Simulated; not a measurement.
# Pd(100) / 5.0 Å / 1 layer Ag(100) / 4.5 Å / Pd(100): current against voltage, part 2 of 2

Wanted: I(V), the biased transmission and the potential profile of Pd(100) / 5.0 Å / 1 layer Ag(100) / 4.5 Å / Pd(100).

unnamed code; plane-wave DFT, PBE, PAW files; density and current solved under bias between two reservoirs (Landauer), atoms on ideal sites; PAW set soft_1.

So far. Step 2 (With a voltage probe of 100 meV): The biased cycles converged, and the potential of a lead differs from one period to the next by at most 40 meV, within some hundredths of an eV as wanted.

## Step 3: Coherent transport alone

The probe is taken away, which leaves coherent transport: elastic scattering and the film's resonances stay, the loss of phase and energy in the film goes, and states bound in the film are filled by rule, by the side they lie on.

input.yaml reads:

```yaml
crystal:
  lattice:
    - [2.7505039575, 0.0, 0.0]
    - [0.0, 2.7505039575, 0.0]
    - [0.0, 0.0, 70.1776]
  atoms:
    - { symbol: Pd, position: [0.0, 0.0, 0.0997469278] }
    - { symbol: Pd, position: [0.5, 0.5, 0.1274608992] }
    - { symbol: Pd, position: [0.0, 0.0, 0.1551748706] }
    - { symbol: Pd, position: [0.5, 0.5, 0.182888842] }
    - { symbol: Pd, position: [0.0, 0.0, 0.2106028134] }
    - { symbol: Pd, position: [0.5, 0.5, 0.2383167848] }
    - { symbol: Pd, position: [0.0, 0.0, 0.2660307563] }
    - { symbol: Pd, position: [0.5, 0.5, 0.2937447277] }
    - { symbol: Pd, position: [0.0, 0.0, 0.3214586991] }
    - { symbol: Pd, position: [0.5, 0.5, 0.3491726705] }
    - { symbol: Pd, position: [0.0, 0.0, 0.3768866419] }
    - { symbol: Pd, position: [0.5, 0.5, 0.4046006133] }
    - { symbol: Pd, position: [0.0, 0.0, 0.4323145847] }
    - { symbol: Ag, position: [0.5, 0.5, 0.5035623903] }
    - { symbol: Pd, position: [0.0, 0.0, 0.5676854153] }
    - { symbol: Pd, position: [0.5, 0.5, 0.5953993867] }
    - { symbol: Pd, position: [0.0, 0.0, 0.6231133581] }
    - { symbol: Pd, position: [0.5, 0.5, 0.6508273295] }
    - { symbol: Pd, position: [0.0, 0.0, 0.6785413009] }
    - { symbol: Pd, position: [0.5, 0.5, 0.7062552723] }
    - { symbol: Pd, position: [0.0, 0.0, 0.7339692437] }
    - { symbol: Pd, position: [0.5, 0.5, 0.7616832152] }
    - { symbol: Pd, position: [0.0, 0.0, 0.7893971866] }
    - { symbol: Pd, position: [0.5, 0.5, 0.817111158] }
    - { symbol: Pd, position: [0.0, 0.0, 0.8448251294] }
    - { symbol: Pd, position: [0.5, 0.5, 0.8725391008] }
    - { symbol: Pd, position: [0.0, 0.0, 0.9002530722] }
kpoints:
  mp_grid: { grid: [7, 7, 1] }
hamiltonian:
  xc: pbe
  pseudopotentials: { kind: paw, paw: { folder: soft_1 } }
scf:
  occupations: { method: fermi_dirac, width: 0.1 }
  max_iter: 80
output:
  current_voltage:
    leads: [[5, 7], [19, 21]]
    bias: [0.5]
    kmesh: [14, 14]
    de: 0.036
    electrode_ends: [12, 14]
  write_potential: true
  write_density: true
  volumetric_format: npy
```

The run is started by

```bash
$ dft run input.yaml --threads 4 --pin off --max-ram 15360MiB --backend cpu --events-out ev --progress --plain --runs-dir out
```

Numbers of over 12 decimals in the logs are rounded to 6 here.

Output:

```text
[...]
Crystal: 27 atoms, lattice volume = 530.913 Å³
Basis set: ecut = 420 eV, 10591 PW (Γ)
Bands: 293, of which v1, the nominal top of the filled ones, is band 244 counted from 1 (243 counted from 0)
Symmetry: 8 space group operations
[...]
k-points: 10 of 49
[...]
SCF iter   1: F=—  HF=-188908.512555 eV  |F-HF|=—  |Δ(HF+E_count)|=         —  Δρ=1.37e-1  dr2=2.60e2  ethr=3.10e-3  ⟨swp⟩=5.4  Hψ=10321  notcnv=0  defer=127
[...]
SCF iter  16: F=-188883.429713 eV  HF=-188883.429713 eV  |F-HF|=5.70e-8  |Δ(HF+E_count)|=   1.22e-9  Δρ=1.91e-6  dr2=6.22e-8  ethr=2.05e-11  ⟨swp⟩=12.4  Hψ=11493  notcnv=0
SCF 1 converged in 16 iterations: F = -188883.429713 eV  dr2 = 6.22e-8
[...]
bias +0 V, iteration  1: dr2 3.15e-1 eV, mean Fermi level 13.5386 eV
bias +0 V, iteration  2: dr2 1.15e-2 eV, mean Fermi level 13.5353 eV
bias +0 V, iteration  3: dr2 5.24e-3 eV, mean Fermi level 13.5405 eV
bias +0 V, iteration  4: dr2 7.48e-4 eV, mean Fermi level 13.5374 eV
bias +0 V, iteration  5: dr2 9.07e-5 eV, mean Fermi level 13.5380 eV
bias +0 V, iteration  6: dr2 1.87e-5 eV, mean Fermi level 13.5382 eV
bias +0 V, iteration  7: dr2 2.54e-6 eV, mean Fermi level 13.5381 eV
bias +0 V, iteration  8: dr2 3.93e-7 eV, mean Fermi level 13.5380 eV
bias +0 V, iteration  9: dr2 6.99e-8 eV, mean Fermi level 13.5381 eV
bias +0.5 V, iteration  1: dr2 2.90e3 eV, mean Fermi level 13.6122 eV
bias +0.5 V, iteration  2: dr2 8.17e2 eV, mean Fermi level 13.5432 eV
bias +0.5 V, iteration  3: dr2 6.98e0 eV, mean Fermi level 13.5558 eV
bias +0.5 V, iteration  4: dr2 5.43e0 eV, mean Fermi level 13.5495 eV
bias +0.5 V, iteration  5: dr2 4.07e-1 eV, mean Fermi level 13.5485 eV
bias +0.5 V, iteration  6: dr2 7.14e-2 eV, mean Fermi level 13.5477 eV
bias +0.5 V, iteration  7: dr2 6.96e-2 eV, mean Fermi level 13.5476 eV
bias +0.5 V, iteration  8: dr2 9.76e-3 eV, mean Fermi level 13.5478 eV
bias +0.5 V, iteration  9: dr2 7.05e-4 eV, mean Fermi level 13.5479 eV
bias +0.5 V, iteration 10: dr2 1.05e-5 eV, mean Fermi level 13.5480 eV
bias +0.5 V, iteration 11: dr2 1.66e-5 eV, mean Fermi level 13.5479 eV
bias +0.5 V, iteration 12: dr2 1.82e-6 eV, mean Fermi level 13.5479 eV
bias +0.5 V, iteration 13: dr2 6.54e-7 eV, mean Fermi level 13.5479 eV
bias +0.5 V, iteration 14: dr2 8.21e-7 eV, mean Fermi level 13.5479 eV
bias +0.5 V, iteration 15: dr2 1.73e-7 eV, mean Fermi level 13.5479 eV
bias +0.5 V, iteration 16: dr2 3.09e-8 eV, mean Fermi level 13.5479 eV
transmission: 170 of 1692 steps passed
transmission: 341 of 1692 steps passed
[...]
transmission: 1692 of 1692 steps passed
[...]
SCF converged after 16 iterations
Free energy (F): -188883.429713 eV
[...]
Internal energy: -188881.754807 eV  (E = F + TS)
E sigma→0 (E₀):  -188882.592260 eV
Entropy (-TS):   -1.674906 eV (-62.034 meV/atom)
Fermi energy:    13.534600 eV
[...]
--- Band table (eV; the first three rows and the last of 10) ---
  k-point 0: bands = [... 240 lower, 13.1920, 13.1920, 13.3093, 13.3094, 13.3982, 13.3983, 13.4484, 13.4484, ... 45 higher]
  k-point 1: bands = [... 240 lower, 12.9732, 12.9734, 13.1317, 13.1319, 13.2073, 13.2077, 13.2984, 13.2987, ... 45 higher]
  k-point 2: bands = [... 240 lower, 13.1235, 13.1237, 13.2686, 13.2686, 13.3202, 13.3204, 13.3995, 13.3996, ... 45 higher]
  k-point 9: bands = [... 240 lower, 13.8768, 13.8862, 13.8867, 15.9752, 15.9755, 16.5284, 16.5296, 17.2359, ... 45 higher]
--- Current–voltage curve ---
[...]
electrodes : end at 30.34 and 39.84 Å
  density    : 326 bands, filled at a thermal energy of 1.000e-1 eV; current at 300 K
[...]
At 0 V the conductance is 8.2283e-7 S, 1.0876e13 S/m².
```

Elapsed: 12 min, on 4 threads of Arm Neoverse V1, shared host; peak memory 4 GiB.

Numbers from this step:

* conductance at 0 V: 1.09e13 S/m²
* conductance at 0 V per cell: 0.01062 G₀
* current at 0.5 V: 4.99e-7 A
* voltage drop at 0.5 V: 0.4980 V
* I/V at the lowest positive bias, per cell: 0.01288 G₀

Cell area 7.565 Å². Current through one cell, I against bias:

| bias (V) | current through one cell, I (nA) |
| --- | --- |
| 0.000 | 0 |
| 0.500 | 499 |

Curves for up to five of the biases; the window between the two Fermi levels is ±V/2. The transmission per spin, zone mean by energy, zero at the mean Fermi level; read off at these points:

| energy (eV) | 0 V | 0.5 V |
| --- | --- | --- |
| -0.540 | - | 0.0139 |
| -0.504 | - | 0.0481 |
| -0.468 | - | 0.0216 |
| -0.432 | - | 0.00762 |
| -0.396 | - | 0.00960 |
| -0.360 | - | 0.00904 |
| -0.324 | - | 0.0103 |
| -0.288 | 0.00869 | 0.0144 |
| -0.252 | 0.00911 | 0.0243 |
| -0.216 | 0.0190 | 0.0166 |
| -0.180 | 0.00803 | 0.0120 |
| -0.144 | 0.0118 | 0.0101 |
| -0.108 | 0.0186 | 0.00880 |
| -0.072 | 0.0186 | 0.00908 |
| -0.036 | 0.0139 | 0.00861 |
| 0.000 | 0.00952 | 0.0105 |
| 0.036 | 0.00884 | 0.0212 |
| 0.072 | 0.00827 | 0.0199 |
| 0.108 | 0.00838 | 0.0125 |
| 0.144 | 0.00892 | 0.0109 |
| 0.180 | 0.0123 | 0.0105 |
| 0.216 | 0.0338 | 0.0111 |
| 0.252 | 0.0128 | 0.0109 |
| 0.288 | 0.0108 | 0.0101 |
| 0.324 | - | 0.0110 |
| 0.360 | - | 0.0117 |
| 0.396 | - | 0.0122 |
| 0.432 | - | 0.0127 |
| 0.468 | - | 0.0134 |
| 0.504 | - | 0.0140 |
| 0.540 | - | 0.0148 |

Open channels of the leads at 0 V, zone mean against energy, zero at the Fermi level:

| energy (eV) | channels left | channels right |
| --- | --- | --- |
| -0.288 | 2.24 | 2.24 |
| -0.252 | 2.27 | 2.27 |
| -0.216 | 2.51 | 2.51 |
| -0.180 | 2.41 | 2.41 |
| -0.144 | 2.45 | 2.45 |
| -0.108 | 2.24 | 2.24 |
| -0.072 | 2.10 | 2.10 |
| -0.036 | 1.82 | 1.82 |
| 0.000 | 1.47 | 1.47 |
| 0.036 | 1.19 | 1.19 |
| 0.072 | 1.07 | 1.07 |
| 0.108 | 1.01 | 1.01 |
| 0.144 | 1.05 | 1.05 |
| 0.180 | 1.05 | 1.05 |
| 0.216 | 0.781 | 0.781 |
| 0.252 | 0.801 | 0.801 |
| 0.288 | 0.658 | 0.658 |

Hartree potential energy less that at 0 V, planar mean, 0.5 V against z:

z (Å), Hartree potential energy less that at 0 V, planar mean, 0.5 V (eV) and a bar from the least value:
```
        0      0.011 ###############
        2      0.103 #####################
        4      0.194 ##########################
        6      0.259 ##############################
        8      0.259 ##############################
       10      0.260 ##############################
       12      0.260 ##############################
       14      0.259 ##############################
       16      0.259 ##############################
       18      0.259 ##############################
       20      0.258 ##############################
       22      0.259 ##############################
       24      0.259 ##############################
       26      0.259 ##############################
       28      0.259 ##############################
       30      0.257 ##############################
       32      0.199 ##########################
       34     -0.120 #######
       36     -0.157 #####
       38     -0.214 ##
       40     -0.239 
       42     -0.239 
       44     -0.239 
       46     -0.239 
       48     -0.239 
       50     -0.240 
       52     -0.240 
       54     -0.239 
       56     -0.240 
       58     -0.240 
       60     -0.240 
       62     -0.240 
       64     -0.240 
       66     -0.180 ####
       68     -0.089 #########
       70      0.003 ###############
```

The conductance at 0 V is 1.1e13 S/m², 16 % under the 1.3e13 S/m² of the last finished run.

## Step 4: What came out

```json
{
  "conductance at 0 V, with the probe": "1.3e13 S/m²",
  "current density at 0.5 V, with the probe": "7.38e12 A/m²",
  "voltage drop at 0.5 V, with the probe": "0.498 V"
}
```

With the voltage probe the junction passes 7.4e12 A/m² at 0.5 V and has a conductance of 1.3e13 S/m² at 0 V. With 0.013 G0 per surface cell the junction is in the tunnelling regime. 99.6 % of the bias falls between the cuts in the two leads at 0.5 V, the rest at the reservoirs. On every other k-point the current with the probe differs by up to 4.7 % (at 0.5 V), a sign, though no proof, that the mesh serves. On every other k-point the current without the probe differs by up to 10 % (at 0.5 V), so the mesh isn't converged. With the voltage probe the current at 0.5 V is 1.12 times that of coherent transport alone; a probe lets electrons enter the film and leave at another wavevector and energy, and it also changes the film's filling under bias. Ag(100) is compressed by 4.8 % in plane to fit Pd(100).

[Logs are printed without paths, hosts, clocks, repeated set-up lines and the standing remarks that a program may print on its own settings, such as how far it seeks lower states.]

[Hosts, paths, dates, database ids (printed as entryN), source tags and the programs' standing remarks are cut or masked in the printed files.]
